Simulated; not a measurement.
# Ionisation potential and electron affinity of Ge5H (hydrogen-terminated (111) film, 10 layers), part 2 of 2

Aim: where the band edges of Ge5H (hydrogen-terminated (111) film, 10 layers) lie below the vacuum, level by level.

Density functionals and G0W0, plane waves, PAW, Coulomb interaction cut off across the vacuum. Known limits of the many-body steps: not at the basis limit; coarse mesh for a sheet; no spin-orbit coupling.

So far. Step 2 (PBEsol, 6×6×1 mesh): The gap is direct, at Γ. Step 3 (HSE06, 6×6×1 mesh): The gap stands +0.70 eV against PBEsol.

## 4. G0W0@PBEsol, 542 bands, 6×6×1 mesh

G0W0 replaces the xc potential by the self-energy, built once from these orbitals. Only a window of levels is corrected, while the sums run over the empty bands that the input names. This step takes PAW set soft_1 files.

This step: G0W0 on PBEsol, plane waves, PAW; PAW set soft_1.

Contents of input.yaml:

```yaml
crystal:
  lattice:
    - [4.000810168, 0.0, 0.0]
    - [-2.000405084, 3.4648032412, 0.0]
    - [0.0, 0.0, 57.0]
  atoms:
    - { symbol: Ge, position: [0.3333333333, 0.6666666667, 0.3788484004] }
    - { symbol: Ge, position: [0.0, 0.0, 0.3925667021] }
    - { symbol: Ge, position: [0.0, 0.0, 0.4354536141] }
    - { symbol: Ge, position: [0.6666666667, 0.3333333333, 0.4498048235] }
    - { symbol: Ge, position: [0.6666666667, 0.3333333333, 0.4928244269] }
    - { symbol: Ge, position: [0.3333333333, 0.6666666667, 0.5071755731] }
    - { symbol: Ge, position: [0.3333333333, 0.6666666667, 0.5501951765] }
    - { symbol: Ge, position: [0.0, 0.0, 0.5645463859] }
    - { symbol: Ge, position: [0.0, 0.0, 0.6074332979] }
    - { symbol: Ge, position: [0.6666666667, 0.3333333333, 0.6211515996] }
    - { symbol: H, position: [0.3333333333, 0.6666666667, 0.3516051831] }
    - { symbol: H, position: [0.6666666667, 0.3333333333, 0.6483948169] }
  periodic: [true, true, false]
kpoints:
  mp_grid: { grid: [6, 6, 1] }
hamiltonian:
  xc: pbesol
  pseudopotentials: { kind: paw, paw: { folder: soft_1 }, xc_functional: pbe }
scf:
  occupations: { method: fixed }
gw:
  n_empty_bands: 471
  ecut_chi: 41
  qp_bands: [v4, c4]
  qp_kpoints: band_edges
  screening: { model: contour_deformation }
```

Started as:

```sh
dft run input.yaml --threads 3 --pin off --max-ram 92160MiB --backend cuda --events-out ev --progress --plain --runs-dir out --devices 1 --max-vram 13GiB
```

Numbers of over 12 decimals in the logs are rounded to 6 here.

The log of the run:

```text
GPUs: using 1 of 1 available (devices: 1).
[...]
GPU FFT provider: cuFFT
GPU libraries: cuBLAS 13.8.2, cuFFT 12.4.0, cuSOLVER 12.3.4
Crystal: 12 atoms, lattice volume = 790.135 Å³
Basis set: ecut = 420 eV, 15563 PW (Γ)
Bands: 86, of which v1, the nominal top of the filled ones, is band 71 counted from 1 (70 counted from 0)
Symmetry: 12 space group operations
[...]
k-points: 7 of 36
[...]
6    71     -6.6278   -14.8269     1.9010   -12.8921  0.6974    -6.6618    -6.6616  root
     6    72     -2.3630    -7.7240    -3.6595   -11.7467  0.7229    -1.9825    -1.9999  root
     6    73     -2.3630    -7.7240    -3.6595   -11.7467  0.7229    -1.9825    -1.9999  root
     6    74     -2.3166    -7.7534    -3.6768   -11.8132  0.7215    -1.9141    -1.9337  root
     6    75     -1.3492    -8.0443    -3.9890   -12.5455  0.7020    -0.7916    -0.8370  root ?
[key lines of the parts left out:]
SCF converged after 10 iterations
Free energy (F): -42565.639092 eV
Fermi energy:    -4.278289 eV
```

Wall time 38 s (1 × NVIDIA H100 80GB HBM3 (shared by 6 runs) with 3 threads of AMD EPYC 7R13 (Zen 3), shared host); peak memory 2.6 GiB; 46 s of CPU time.

This step gave:

* bands summed: 542
* plane waves in the screening matrix: 455
* G0W0 gap on the mesh: 0.7480 eV
* k of the valence top: 0, 0, 0
* k of the conduction bottom: 0, 0, 0
* starting gap on the mesh: 0.2996 eV
* least direct G0W0 gap on the computed points: 0.7480 eV

The gap on the mesh goes from 0.30 eV to 0.75 eV, a correction of +0.45 eV. The program marks an edge row as in doubt. Between the two edge states, bare exchange in place of the xc potential would open the gap by 4.67 eV, and correlation takes back 4.23 eV.

## 5. G0W0@PBEsol, 1236 bands, 6×6×1 mesh

Another rung: the empty bands reach about as high as the screening cutoff, so the two stay in balance.

Changes to input.yaml since step 4:

```diff
@@ -26,5 +26,6 @@
   occupations: { method: fixed }
+  convergence: { dr2_threshold: 1.0e-10 }
 gw:
-  n_empty_bands: 471
-  ecut_chi: 41
+  n_empty_bands: 1165
+  ecut_chi: 75.0
   qp_bands: [v4, c4]
```

The log of the run:

```text
GPUs: using 1 of 1 available (devices: 1).
[...]
GPU FFT provider: cuFFT
GPU libraries: cuBLAS 13.8.2, cuFFT 12.4.0, cuSOLVER 12.3.4
Crystal: 12 atoms, lattice volume = 790.135 Å³
Basis set: ecut = 420 eV, 15563 PW (Γ)
Bands: 86, of which v1, the nominal top of the filled ones, is band 71 counted from 1 (70 counted from 0)
Symmetry: 12 space group operations
[...]
k-points: 7 of 36
[...]
3    75     -3.0203    -7.2989    -3.6680   -11.1006  0.7234    -2.8854    -2.8866  root *
[...]
6    72     -2.3629    -7.7240    -3.8358   -11.7466  0.7210    -2.1723    -2.1762  root
     6    73     -2.3629    -7.7240    -3.8358   -11.7466  0.7210    -2.1723    -2.1762  root
     6    74     -2.3165    -7.7535    -3.8549   -11.8132  0.7205    -2.1069    -2.1116  root
     6    75     -1.3491    -8.0443    -4.1810   -12.5455  0.7016    -1.0178    -1.0288  root
[key lines of the parts left out:]
SCF converged after 12 iterations
Free energy (F): -42565.639092 eV
Fermi energy:    -4.278173 eV
```

Elapsed: 3 min, on 1 × NVIDIA H100 80GB HBM3 (shared by 6 runs) with 3 threads; peak memory 5.6 GiB.

This step gave:

- bands summed: 1236
- plane waves in the screening matrix: 1143
- G0W0 gap on the mesh: 0.8535 eV
- k of the valence top: 0, 0, 0
- k of the conduction bottom: 0, 0, 0
- starting gap on the mesh: 0.2996 eV
- least direct G0W0 gap on the computed points: 0.8535 eV

Against the run with 6×6×1 mesh, 471 empty bands, screening to 41 eV, PAW set soft_1 files, the gap moves by +0.11 eV.

## 6. Edges on one scale

Energies in eV below the vacuum level of the top face. Times are wall times on 1 × NVIDIA H100 80GB HBM3 (shared by 6 runs) with 3 threads of AMD EPYC 7R13 (Zen 3), shared host, good to a factor of about two.

| level | mesh | ionisation potential | electron affinity | difference | time |
| --- | --- | --- | --- | --- | --- |
| PBEsol | 6×6×1 | 4.28 | 3.98 | 0.30 | 15 s |
| HSE06 | 6×6×1 | 4.63 | 3.62 | 1.00 | 2 min |
| G0W0@PBEsol, 542 bands | 6×6×1 | 4.14 | 3.39 | 0.75 | 38 s |
| G0W0@PBEsol, 1236 bands | 6×6×1 | 4.48 | 3.62 | 0.85 | 3 min |

## 7. What came out

```json
{
  "PBEsol": "IP 4.28 eV, EA 3.98 eV",
  "HSE06": "IP 4.63 eV, EA 3.62 eV",
  "G0W0@PBEsol, 1236 bands (short of the band limit)": "IP 4.48 eV, EA 3.62 eV",
  "estimated G0W0 limit": "IP 4.74 eV, EA 3.80 eV",
  "known limits": "not at the basis limit; coarse mesh for a sheet; no spin-orbit coupling"
}
```

**Reading.** From 542 to 1236 bands the ionisation potential grows by +0.34 eV while the gap changes by +0.11 eV. A line in one over the bands estimates limits of 4.74 eV and 3.80 eV. Against PBEsol, G0W0 at that limit moves the valence edge by −0.46 eV and the conduction edge by +0.17 eV. Absolute G0W0 levels, the valence edge above all, usually converge more slowly with bands than the gap, and all values hold for this one mesh. In a film the band edges may be surface states, so its gap need not approach the bulk's. At these cutoffs the gaps of films stand short of the band limit, often by tenths of an eV, while the trend with thickness is less touched. The mesh in the plane is coarse for a sheet; gap and any exciton binding can still move on denser ones. The many-body steps are scalar-relativistic: spin-orbit coupling is not in them. The program marks a band-edge row as in doubt, so the gap is less sure than its digits.

[Paths, hosts, dates, memory and timing lines, banners, echoed tables and standing remarks are left out of the program output.]

[Logs are printed without paths, hosts, clocks, repeated set-up lines and the standing remarks that a program may print on its own settings, such as how far it seeks lower states.]

[Runs of the session that timed out or met a known fault of the program may be left out.]

[Cells called generated may have been cut or substituted from an entry of the Crystallography Open Database or the Materials Project.]

[Hosts, paths, dates, database ids (printed as entryN), source tags and the programs' standing remarks are cut or masked in the printed files.]
